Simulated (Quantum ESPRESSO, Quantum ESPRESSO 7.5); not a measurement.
## From contact to tunnelling: vacuum gaps between two Nb(110) faces

How fast does transmission decay with width? The series: vacuum gaps between two Nb(110) faces.

Calculated with Quantum ESPRESSO 7.5; plane-wave DFT, PBE, PseudoDojo norm-conserving pseudopotentials.

This is a report of a sequence of runs, with most program output left out.

### 1. Set-up

The cell holds 16 atoms: 16 Nb. Cell: a = 3.320 Å, b = 2.875 Å, c = 38.214 Å, α = 90.0°, β = 90.0°, γ = 54.7°. It derives from Nb. Regions: left lead, 8 atoms (8 Nb); right lead, 8 atoms (8 Nb). The structure is stacked along c, and the current runs across the ab planes.

### 2. Self-consistent run, 3 Å

One periodic cell holds a stretch of lead, the junction and more lead; the atoms stay as built.

j0.scf.in reads:

```
&control
  prefix = 'j0.scf'
  outdir = './out'
  pseudo_dir = './pseudo'
  calculation = 'scf'
  tprnfor = .true.
/
&system
  ibrav = 0
  nat = 16
  ntyp = 1
  ecutwfc = 74
  ecutrho = 296
  occupations = 'smearing'
  smearing = 'mv'
  degauss = 0.01
/
&electrons
  conv_thr = 1e-07
  mixing_beta = 0.25
  electron_maxstep = 120
  mixing_mode = 'local-TF'
/
ATOMIC_SPECIES
  Nb  92.9064  Nb.dojo-sr-pbe-0.4.1-standard.upf
CELL_PARAMETERS angstrom
  3.32000000000000 0.00000000000000 0.00000000000000
  1.66000000000000 2.34759451353934 0.00000000000000
  0.00000000000000 0.00000000000000 38.21391770309007
ATOMIC_POSITIONS crystal
  Nb  0.000000000000 0.000000000000 0.000000000000
  Nb  0.500000000000 0.000000000000 0.061432971405
  Nb  0.000000000000 0.000000000000 0.122865942811
  Nb  0.500000000000 0.000000000000 0.184298914216
  Nb  0.000000000000 0.000000000000 0.245731885621
  Nb  0.500000000000 0.000000000000 0.307164857027
  Nb  0.000000000000 0.000000000000 0.368597828432
  Nb  0.500000000000 0.000000000000 0.430030799837
  Nb  0.000000000000 0.000000000000 0.508536228757
  Nb  0.500000000000 0.000000000000 0.569969200163
  Nb  0.000000000000 0.000000000000 0.631402171568
  Nb  0.500000000000 0.000000000000 0.692835142973
  Nb  0.000000000000 0.000000000000 0.754268114379
  Nb  0.500000000000 0.000000000000 0.815701085784
  Nb  0.000000000000 0.000000000000 0.877134057189
  Nb  0.500000000000 0.000000000000 0.938567028595
K_POINTS automatic
  9 10 1 0 0 0
```

On the command line:

```bash
> OMP_NUM_THREADS=1 mpirun -n 8 pw.x -nk 4 -in j0.scf.in > j0.scf.out
```

Run time: 21 min. Hardware: 8 MPI ranks of Arm Neoverse N1, shared host; peak memory 4 GiB.

Read from the output:

```
free energy  : -27117.3960 eV
Fermi energy : 17.33 eV
```

The run needed 16 iterations to bring the estimated error under 1e-07 Ry; the largest force on any atom, held or free, is 1.01 eV/Å.

### 3. Transmission with pwcond.x, 3 Å

prefixt takes both regions from one run: the lead from 0 to bdl, the scattering region from bdl to bds (units of alat). ikind = 1 puts the same lead on both sides. The program's T_tot counts both spins in a run without spin; the tables below give T per spin.

j0.cond.in reads:

```
&inputcond
  outdir = './out'
  prefixt = 'j0.scf'
  tran_file = 'j0.cond.dat'
  bdl = 1.4142135633
  bds = 11.5102161747
  ikind = 1
  ewind = 4.0
  epsproj = 1e-05
  nz1 = 7
  energy0 = 0.4
  denergy = -0.4
/
73
  0.00000000 0.00000000 0.00390625
  0.00000000 0.06250000 0.00781250
  0.00000000 0.12500000 0.00781250
  0.00000000 0.18750000 0.00781250
  0.00000000 0.25000000 0.00781250
  0.00000000 0.31250000 0.00781250
  0.00000000 0.37500000 0.00781250
  0.00000000 0.43750000 0.00781250
  0.00000000 0.50000000 0.00390625
  0.06250000 0.00000000 0.01562500
  0.06250000 0.12500000 0.01562500
  0.06250000 0.18750000 0.01562500
  0.06250000 0.25000000 0.01562500
  0.06250000 0.31250000 0.01562500
  0.06250000 0.37500000 0.01562500
  0.06250000 0.43750000 0.01562500
  0.06250000 0.50000000 0.01562500
  0.12500000 0.00000000 0.01562500
  0.12500000 0.06250000 0.00781250
  0.12500000 0.18750000 0.01562500
  0.12500000 0.25000000 0.01562500
  0.12500000 0.31250000 0.01562500
  0.12500000 0.37500000 0.01562500
  0.12500000 0.43750000 0.01562500
  0.12500000 0.50000000 0.01562500
  0.12500000 0.56250000 0.00781250
  0.18750000 0.00000000 0.01562500
  0.18750000 0.06250000 0.01562500
  0.18750000 0.25000000 0.01562500
  0.18750000 0.31250000 0.01562500
  0.18750000 0.37500000 0.01562500
  0.18750000 0.43750000 0.01562500
  0.18750000 0.50000000 0.01562500
  0.18750000 0.56250000 0.01562500
  0.25000000 0.00000000 0.01562500
  0.25000000 0.06250000 0.01562500
  0.25000000 0.12500000 0.00781250
  0.25000000 0.31250000 0.01562500
  0.25000000 0.37500000 0.01562500
  0.25000000 0.43750000 0.01562500
  0.25000000 0.50000000 0.01562500
  0.25000000 0.56250000 0.01562500
  0.25000000 0.62500000 0.00781250
  0.31250000 0.00000000 0.01562500
  0.31250000 0.06250000 0.01562500
  0.31250000 0.12500000 0.01562500
  0.31250000 0.37500000 0.01562500
  0.31250000 0.43750000 0.01562500
  0.31250000 0.50000000 0.01562500
  0.31250000 0.56250000 0.01562500
  0.31250000 0.62500000 0.01562500
  0.37500000 0.00000000 0.01562500
  0.37500000 0.06250000 0.01562500
  0.37500000 0.12500000 0.01562500
  0.37500000 0.18750000 0.00781250
  0.37500000 0.43750000 0.01562500
  0.37500000 0.50000000 0.01562500
  0.37500000 0.56250000 0.01562500
  0.37500000 0.62500000 0.01562500
  0.37500000 0.68750000 0.00781250
  0.43750000 0.00000000 0.01562500
  0.43750000 0.06250000 0.01562500
  0.43750000 0.12500000 0.01562500
  0.43750000 0.18750000 0.01562500
  0.43750000 0.50000000 0.01562500
  0.43750000 0.56250000 0.01562500
  0.43750000 0.62500000 0.01562500
  0.43750000 0.68750000 0.01562500
  0.50000000 0.00000000 0.00781250
  0.50000000 0.06250000 0.01562500
  0.50000000 0.12500000 0.01562500
  0.50000000 0.18750000 0.01562500
  0.50000000 0.25000000 0.00781250
3
```

On the command line:

```bash
> OMP_NUM_THREADS=1 mpirun -n 8 pwcond.x -in j0.cond.in > j0.cond.out
```

Wall time 25 min (8 MPI ranks); peak memory 0.94 GiB.

This step gave:

```
lead channels at the Fermi level, one spin : 1.941
transmission at the Fermi level, one spin  : 1.041
conductance                                : 1.041 G₀
```

Per spin; mean over the k mesh across the current. Table of open channels, zone mean by energy, zero at the Fermi level:

```tsv
energy (eV)	open channels, zone mean
-0.400	1.77
0.000	1.94
0.400	1.09
```

Per spin; mean over the k mesh across the current. Table of transmission, zone mean by energy, zero at the Fermi level:

```tsv
energy (eV)	transmission, zone mean
-0.400	0.846
0.000	1.04
0.400	0.756
```

At 0.000 eV; k in fractions of b1, b2. Transmission by k point, the first 40 of 73 rows:

```tsv
k1	k2	weight	t	channels
0	0	0.003906	0.4673	3
0	0.0625	0.007812	0.5422	3
0	0.125	0.007812	0.6363	3
0	0.1875	0.007812	0.64	3
0	0.25	0.007812	0.1925	1
0	0.3125	0.007812	1.266	2
0	0.375	0.007812	1.298	2
0	0.4375	0.007812	1.196	2
0	0.5	0.003906	1.102	2
0.0625	0	0.01562	0.6855	3
0.0625	0.125	0.01562	0.7655	3
0.0625	0.1875	0.01562	0.2569	3
0.0625	0.25	0.01562	0.9413	2
0.0625	0.3125	0.01562	0.4175	1
0.0625	0.375	0.01562	1.243	2
0.0625	0.4375	0.01562	1.175	2
0.0625	0.5	0.01562	1.053	2
0.125	0	0.01562	0.8468	3
0.125	0.0625	0.007812	0.8435	3
0.125	0.1875	0.01562	0.6014	3
0.125	0.25	0.01562	0.5406	2
0.125	0.3125	0.01562	1.168	2
0.125	0.375	0.01562	0.5373	1
0.125	0.4375	0.01562	0.9224	2
0.125	0.5	0.01562	1.11	2
0.125	0.5625	0.007812	1.218	2
0.1875	0	0.01562	0.6146	3
0.1875	0.0625	0.01562	1.01	3
0.1875	0.25	0.01562	0	0
0.1875	0.3125	0.01562	0	0
0.1875	0.375	0.01562	0.4864	2
0.1875	0.4375	0.01562	0.2091	1
0.1875	0.5	0.01562	1.141	2
0.1875	0.5625	0.01562	1.517	2
0.25	0	0.01562	0	0
0.25	0.0625	0.01562	0.7897	3
0.25	0.125	0.007812	1.2	3
0.25	0.3125	0.01562	0	0
0.25	0.375	0.01562	0	0
0.25	0.4375	0.01562	0.4486	2
```

The run is unpolarised; a magnetic state was not tried, may lie lower and would change T.

### 4. Self-consistent run, 4 Å

j1.scf.in reads:

```
&control
  prefix = 'j1.scf'
  outdir = './out'
  pseudo_dir = './pseudo'
  calculation = 'scf'
  tprnfor = .true.
/
&system
  ibrav = 0
  nat = 16
  ntyp = 1
  ecutwfc = 74
  ecutrho = 296
  occupations = 'smearing'
  smearing = 'mv'
  degauss = 0.01
/
&electrons
  conv_thr = 1e-07
  mixing_beta = 0.25
  electron_maxstep = 120
  mixing_mode = 'local-TF'
/
ATOMIC_SPECIES
  Nb  92.9064  Nb.dojo-sr-pbe-0.4.1-standard.upf
CELL_PARAMETERS angstrom
  3.32000000000000 0.00000000000000 0.00000000000000
  1.66000000000000 2.34759451353934 0.00000000000000
  0.00000000000000 0.00000000000000 39.21391770309007
ATOMIC_POSITIONS crystal
  Nb  0.000000000000 0.000000000000 0.000000000000
  Nb  0.500000000000 0.000000000000 0.059866359983
  Nb  0.000000000000 0.000000000000 0.119732719965
  Nb  0.500000000000 0.000000000000 0.179599079948
  Nb  0.000000000000 0.000000000000 0.239465439930
  Nb  0.500000000000 0.000000000000 0.299331799913
  Nb  0.000000000000 0.000000000000 0.359198159895
  Nb  0.500000000000 0.000000000000 0.419064519878
  Nb  0.000000000000 0.000000000000 0.521069120140
  Nb  0.500000000000 0.000000000000 0.580935480122
  Nb  0.000000000000 0.000000000000 0.640801840105
  Nb  0.500000000000 0.000000000000 0.700668200087
  Nb  0.000000000000 0.000000000000 0.760534560070
  Nb  0.500000000000 0.000000000000 0.820400920052
  Nb  0.000000000000 0.000000000000 0.880267280035
  Nb  0.500000000000 0.000000000000 0.940133640017
K_POINTS automatic
  9 10 1 0 0 0
```

On the command line:

```bash
> OMP_NUM_THREADS=1 mpirun -n 8 pw.x -nk 4 -in j1.scf.in > j1.scf.out
```

Run time: 21 min. Hardware: 8 MPI ranks; peak memory 4 GiB; 2.7 h of CPU time.

Read from the output:

* free energy: -27116.4226 eV
* Fermi energy: 16.82 eV

### 5. Transmission with pwcond.x, 4 Å

j1.cond.in, as its differences from the input of step 3:

```diff
@@ -2,6 +2,6 @@
   outdir = './out'
-  prefixt = 'j0.scf'
-  tran_file = 'j0.cond.dat'
+  prefixt = 'j1.scf'
+  tran_file = 'j1.cond.dat'
   bdl = 1.4142135633
-  bds = 11.5102161747
+  bds = 11.8114209940
   ikind = 1
```

On the command line:

```bash
> OMP_NUM_THREADS=1 mpirun -n 8 pwcond.x -in j1.cond.in > j1.cond.out
```

Run time: 25 min. Hardware: 8 MPI ranks; peak memory 0.94 GiB.

Numbers from this step:

* lead channels at the Fermi level, one spin: 1.988
* transmission at the Fermi level, one spin: 0.5248
* conductance: 0.5248 G₀

Per spin; mean over the k mesh across the current. The transmission, zone mean by energy, zero at the Fermi level:

```tsv
energy (eV)	transmission, zone mean
-0.400	0.382
0.000	0.525
0.400	0.399
```

The run is unpolarised; a magnetic state was not tried, may lie lower and would change T.

T goes from 1.04 to 0.525, a factor of 2.0.

### 6. Ground state, 5 Å

j2.scf.in reads:

```
&control
  prefix = 'j2.scf'
  outdir = './out'
  pseudo_dir = './pseudo'
  calculation = 'scf'
  tprnfor = .true.
/
&system
  ibrav = 0
  nat = 16
  ntyp = 1
  ecutwfc = 74
  ecutrho = 296
  occupations = 'smearing'
  smearing = 'mv'
  degauss = 0.01
/
&electrons
  conv_thr = 1e-07
  mixing_beta = 0.25
  electron_maxstep = 120
  mixing_mode = 'local-TF'
/
ATOMIC_SPECIES
  Nb  92.9064  Nb.dojo-sr-pbe-0.4.1-standard.upf
CELL_PARAMETERS angstrom
  3.32000000000000 0.00000000000000 0.00000000000000
  1.66000000000000 2.34759451353934 0.00000000000000
  0.00000000000000 0.00000000000000 40.21391770309007
ATOMIC_POSITIONS crystal
  Nb  0.000000000000 0.000000000000 0.000000000000
  Nb  0.500000000000 0.000000000000 0.058377662452
  Nb  0.000000000000 0.000000000000 0.116755324904
  Nb  0.500000000000 0.000000000000 0.175132987356
  Nb  0.000000000000 0.000000000000 0.233510649808
  Nb  0.500000000000 0.000000000000 0.291888312259
  Nb  0.000000000000 0.000000000000 0.350265974711
  Nb  0.500000000000 0.000000000000 0.408643637163
  Nb  0.000000000000 0.000000000000 0.532978700385
  Nb  0.500000000000 0.000000000000 0.591356362837
  Nb  0.000000000000 0.000000000000 0.649734025289
  Nb  0.500000000000 0.000000000000 0.708111687741
  Nb  0.000000000000 0.000000000000 0.766489350192
  Nb  0.500000000000 0.000000000000 0.824867012644
  Nb  0.000000000000 0.000000000000 0.883244675096
  Nb  0.500000000000 0.000000000000 0.941622337548
K_POINTS automatic
  9 10 1 0 0 0
```

On the command line:

```bash
> OMP_NUM_THREADS=1 mpirun -n 8 pw.x -nk 4 -in j2.scf.in > j2.scf.out
```

It took 21 min on 8 MPI ranks; peak memory 4.2 GiB.

Read from the output:

- free energy: -27116.0134 eV
- Fermi energy: 16.30 eV

### 7. The open system, 5 Å

j2.cond.in, as its differences from the input of step 5:

```diff
@@ -2,6 +2,6 @@
   outdir = './out'
-  prefixt = 'j1.scf'
-  tran_file = 'j1.cond.dat'
+  prefixt = 'j2.scf'
+  tran_file = 'j2.cond.dat'
   bdl = 1.4142135633
-  bds = 11.8114209940
+  bds = 12.1126258133
   ikind = 1
```

On the command line:

```bash
> OMP_NUM_THREADS=1 mpirun -n 8 pwcond.x -in j2.cond.in > j2.cond.out
```

Elapsed: 28 min, on 8 MPI ranks; peak memory 0.96 GiB; 3.7 h of CPU time.

Read from the output:

```
lead channels at the Fermi level, one spin : 1.973
transmission at the Fermi level, one spin  : 0.3349
conductance                                : 0.3349 G₀
```

Per spin; mean over the k mesh across the current. The transmission, zone mean by energy, zero at the Fermi level:

```tsv
energy (eV)	transmission, zone mean
-0.400	0.270
0.000	0.335
0.400	0.172
```

At 0.000 eV; k in fractions of b1, b2. Transmission by k point, the first 40 of 73 rows:

```tsv
k1	k2	weight	t	channels
0	0	0.003906	0.9892	3
0	0.0625	0.007812	0.9705	3
0	0.125	0.007812	0.3723	3
0	0.1875	0.007812	0.916	3
0	0.25	0.007812	6.51e-5	1
0	0.3125	0.007812	0.1852	2
0	0.375	0.007812	0.06793	2
0	0.4375	0.007812	0.01739	2
0	0.5	0.003906	0.008654	2
0.0625	0	0.01562	0.9971	3
0.0625	0.125	0.01562	0.9533	3
0.0625	0.1875	0.01562	0.7974	3
0.0625	0.25	0.01562	5.65e-5	1
0.0625	0.3125	0.01562	0.7011	1
0.0625	0.375	0.01562	0.08675	2
0.0625	0.4375	0.01562	0.02788	2
0.0625	0.5	0.01562	0.009684	2
0.125	0	0.01562	0.9953	3
0.125	0.0625	0.007812	0.9938	3
0.125	0.1875	0.01562	0.7098	3
0.125	0.25	0.01562	0.9988	2
0.125	0.3125	0.01562	0.4214	2
0.125	0.375	0.01562	0.9545	1
0.125	0.4375	0.01562	0.01811	2
0.125	0.5	0.01562	0.01011	2
0.125	0.5625	0.007812	0.007858	2
0.1875	0	0.01562	0.9985	3
0.1875	0.0625	0.01562	0.9983	3
0.1875	0.25	0.01562	0	0
0.1875	0.3125	0.01562	0	0
0.1875	0.375	0.01562	0.2231	2
0.1875	0.4375	0.01562	0.3964	1
0.1875	0.5	0.01562	0.004293	2
0.1875	0.5625	0.01562	0.009891	2
0.25	0	0.01562	0	0
0.25	0.0625	0.01562	0.9784	3
0.25	0.125	0.007812	0.9732	3
0.25	0.3125	0.01562	0.001757	2
0.25	0.375	0.01562	0	0
0.25	0.4375	0.01562	0.3677	2
```

The run is unpolarised; a magnetic state was not tried, may lie lower and would change T.

T goes from 0.525 to 0.335, a factor of 1.6.

### 8. SCF with pw.x, 5.5 Å

j3.scf.in reads:

```
&control
  prefix = 'j3.scf'
  outdir = './out'
  pseudo_dir = './pseudo'
  calculation = 'scf'
  tprnfor = .true.
/
&system
  ibrav = 0
  nat = 16
  ntyp = 1
  ecutwfc = 74
  ecutrho = 296
  occupations = 'smearing'
  smearing = 'mv'
  degauss = 0.01
/
&electrons
  conv_thr = 1e-07
  mixing_beta = 0.25
  electron_maxstep = 120
  mixing_mode = 'local-TF'
/
ATOMIC_SPECIES
  Nb  92.9064  Nb.dojo-sr-pbe-0.4.1-standard.upf
CELL_PARAMETERS angstrom
  3.32000000000000 0.00000000000000 0.00000000000000
  1.66000000000000 2.34759451353934 0.00000000000000
  0.00000000000000 0.00000000000000 40.71391770309007
ATOMIC_POSITIONS crystal
  Nb  0.000000000000 0.000000000000 0.000000000000
  Nb  0.500000000000 0.000000000000 0.057660737310
  Nb  0.000000000000 0.000000000000 0.115321474620
  Nb  0.500000000000 0.000000000000 0.172982211930
  Nb  0.000000000000 0.000000000000 0.230642949240
  Nb  0.500000000000 0.000000000000 0.288303686550
  Nb  0.000000000000 0.000000000000 0.345964423860
  Nb  0.500000000000 0.000000000000 0.403625161170
  Nb  0.000000000000 0.000000000000 0.538714101520
  Nb  0.500000000000 0.000000000000 0.596374838830
  Nb  0.000000000000 0.000000000000 0.654035576140
  Nb  0.500000000000 0.000000000000 0.711696313450
  Nb  0.000000000000 0.000000000000 0.769357050760
  Nb  0.500000000000 0.000000000000 0.827017788070
  Nb  0.000000000000 0.000000000000 0.884678525380
  Nb  0.500000000000 0.000000000000 0.942339262690
K_POINTS automatic
  9 10 1 0 0 0
```

On the command line:

```bash
> OMP_NUM_THREADS=1 mpirun -n 8 pw.x -nk 4 -in j3.scf.in > j3.scf.out
```

It took 22 min on 8 MPI ranks; peak memory 4.2 GiB; 2.9 h of CPU time.

Read from the output:

| Quantity | Value |
| --- | --- |
| free energy | -27115.9364 eV |
| Fermi energy | 16.05 eV |

### 9. Transmission with pwcond.x, 5.5 Å

j3.cond.in, as its differences from the input of step 7:

```diff
@@ -2,6 +2,6 @@
   outdir = './out'
-  prefixt = 'j2.scf'
-  tran_file = 'j2.cond.dat'
+  prefixt = 'j3.scf'
+  tran_file = 'j3.cond.dat'
   bdl = 1.4142135633
-  bds = 12.1126258133
+  bds = 12.2632282229
   ikind = 1
```

On the command line:

```bash
> OMP_NUM_THREADS=1 mpirun -n 8 pwcond.x -in j3.cond.in > j3.cond.out
```

Wall time 26 min (8 MPI ranks); peak memory 0.96 GiB; 3.5 h of CPU time.

Read from the output:

```
lead channels at the Fermi level, one spin : 1.941
transmission at the Fermi level, one spin  : 0.2100
conductance                                : 0.2100 G₀
```

Per spin; mean over the k mesh across the current. The transmission, zone mean by energy, zero at the Fermi level:

```tsv
energy (eV)	transmission, zone mean
-0.400	0.190
0.000	0.210
0.400	0.104
```

The run is unpolarised; a magnetic state was not tried, may lie lower and would change T.

T goes from 0.335 to 0.210, a factor of 1.6.

### 10. Self-consistent run, 6 Å

j4.scf.in reads:

```
&control
  prefix = 'j4.scf'
  outdir = './out'
  pseudo_dir = './pseudo'
  calculation = 'scf'
  tprnfor = .true.
/
&system
  ibrav = 0
  nat = 16
  ntyp = 1
  ecutwfc = 74
  ecutrho = 296
  occupations = 'smearing'
  smearing = 'mv'
  degauss = 0.01
/
&electrons
  conv_thr = 1e-07
  mixing_beta = 0.25
  electron_maxstep = 120
  mixing_mode = 'local-TF'
/
ATOMIC_SPECIES
  Nb  92.9064  Nb.dojo-sr-pbe-0.4.1-standard.upf
CELL_PARAMETERS angstrom
  3.32000000000000 0.00000000000000 0.00000000000000
  1.66000000000000 2.34759451353934 0.00000000000000
  0.00000000000000 0.00000000000000 41.21391770309007
ATOMIC_POSITIONS crystal
  Nb  0.000000000000 0.000000000000 0.000000000000
  Nb  0.500000000000 0.000000000000 0.056961207388
  Nb  0.000000000000 0.000000000000 0.113922414775
  Nb  0.500000000000 0.000000000000 0.170883622163
  Nb  0.000000000000 0.000000000000 0.227844829550
  Nb  0.500000000000 0.000000000000 0.284806036938
  Nb  0.000000000000 0.000000000000 0.341767244325
  Nb  0.500000000000 0.000000000000 0.398728451713
  Nb  0.000000000000 0.000000000000 0.544310340900
  Nb  0.500000000000 0.000000000000 0.601271548287
  Nb  0.000000000000 0.000000000000 0.658232755675
  Nb  0.500000000000 0.000000000000 0.715193963062
  Nb  0.000000000000 0.000000000000 0.772155170450
  Nb  0.500000000000 0.000000000000 0.829116377837
  Nb  0.000000000000 0.000000000000 0.886077585225
  Nb  0.500000000000 0.000000000000 0.943038792612
K_POINTS automatic
  9 10 1 0 0 0
```

On the command line:

```bash
> OMP_NUM_THREADS=1 mpirun -n 8 pw.x -nk 4 -in j4.scf.in > j4.scf.out
```

Elapsed: 22 min, on 8 MPI ranks; peak memory 4.2 GiB.

This step gave:

| Quantity | Value |
| --- | --- |
| free energy | -27115.9006 eV |
| Fermi energy | 15.80 eV |

### 11. Transmission with pwcond.x, 6 Å

j4.cond.in, as its differences from the input of step 9:

```diff
@@ -2,6 +2,6 @@
   outdir = './out'
-  prefixt = 'j3.scf'
-  tran_file = 'j3.cond.dat'
+  prefixt = 'j4.scf'
+  tran_file = 'j4.cond.dat'
   bdl = 1.4142135633
-  bds = 12.2632282229
+  bds = 12.4138306325
   ikind = 1
```

On the command line:

```bash
> OMP_NUM_THREADS=1 mpirun -n 8 pwcond.x -in j4.cond.in > j4.cond.out
```

The job ended after 26 min (8 MPI ranks; peak memory 0.96 GiB; 3.5 h of CPU time).

Numbers from this step:

* transmission at the Fermi level, one spin: 0.1124
* conductance: 0.1124 G₀

Per spin; mean over the k mesh across the current. Table of transmission, zone mean by energy, zero at the Fermi level:

```tsv
energy (eV)	transmission, zone mean
-0.400	0.120
0.000	0.112
0.400	0.0589
```

The run is unpolarised; a magnetic state was not tried, may lie lower and would change T.

T goes from 0.210 to 0.112, a factor of 1.9.

### 12. Self-consistent run, 7 Å

j5.scf.in reads:

```
&control
  prefix = 'j5.scf'
  outdir = './out'
  pseudo_dir = './pseudo'
  calculation = 'scf'
  tprnfor = .true.
/
&system
  ibrav = 0
  nat = 16
  ntyp = 1
  ecutwfc = 74
  ecutrho = 296
  occupations = 'smearing'
  smearing = 'mv'
  degauss = 0.01
/
&electrons
  conv_thr = 1e-07
  mixing_beta = 0.25
  electron_maxstep = 120
  mixing_mode = 'local-TF'
/
ATOMIC_SPECIES
  Nb  92.9064  Nb.dojo-sr-pbe-0.4.1-standard.upf
CELL_PARAMETERS angstrom
  3.32000000000000 0.00000000000000 0.00000000000000
  1.66000000000000 2.34759451353934 0.00000000000000
  0.00000000000000 0.00000000000000 42.21391770309006
ATOMIC_POSITIONS crystal
  Nb  0.000000000000 0.000000000000 0.000000000000
  Nb  0.500000000000 0.000000000000 0.055611860762
  Nb  0.000000000000 0.000000000000 0.111223721525
  Nb  0.500000000000 0.000000000000 0.166835582287
  Nb  0.000000000000 0.000000000000 0.222447443050
  Nb  0.500000000000 0.000000000000 0.278059303812
  Nb  0.000000000000 0.000000000000 0.333671164574
  Nb  0.500000000000 0.000000000000 0.389283025337
  Nb  0.000000000000 0.000000000000 0.555105113901
  Nb  0.500000000000 0.000000000000 0.610716974663
  Nb  0.000000000000 0.000000000000 0.666328835426
  Nb  0.500000000000 0.000000000000 0.721940696188
  Nb  0.000000000000 0.000000000000 0.777552556950
  Nb  0.500000000000 0.000000000000 0.833164417713
  Nb  0.000000000000 0.000000000000 0.888776278475
  Nb  0.500000000000 0.000000000000 0.944388139238
K_POINTS automatic
  9 10 1 0 0 0
```

On the command line:

```bash
> OMP_NUM_THREADS=1 mpirun -n 8 pw.x -nk 4 -in j5.scf.in > j5.scf.out
```

Wall time 25 min (8 MPI ranks); peak memory 4.3 GiB.

Numbers from this step:

```
free energy  : -27115.8803 eV
Fermi energy : 15.32 eV
```

(Part 1 of 2 ends here.)

[Logs are printed without paths, hosts, clocks, repeated set-up lines and the standing remarks that a program may print on its own settings, such as how far it seeks lower states.]

[Hosts, paths, dates, database ids (printed as entryN), source tags and the programs' standing remarks are cut or masked in the printed files.]

[Maps of the electrostatic potential energy from the unnamed code leave out the sawtooth potential of an applied field or a dipole correction, so their vacuum need not be flat; planar profiles and work functions include it.]
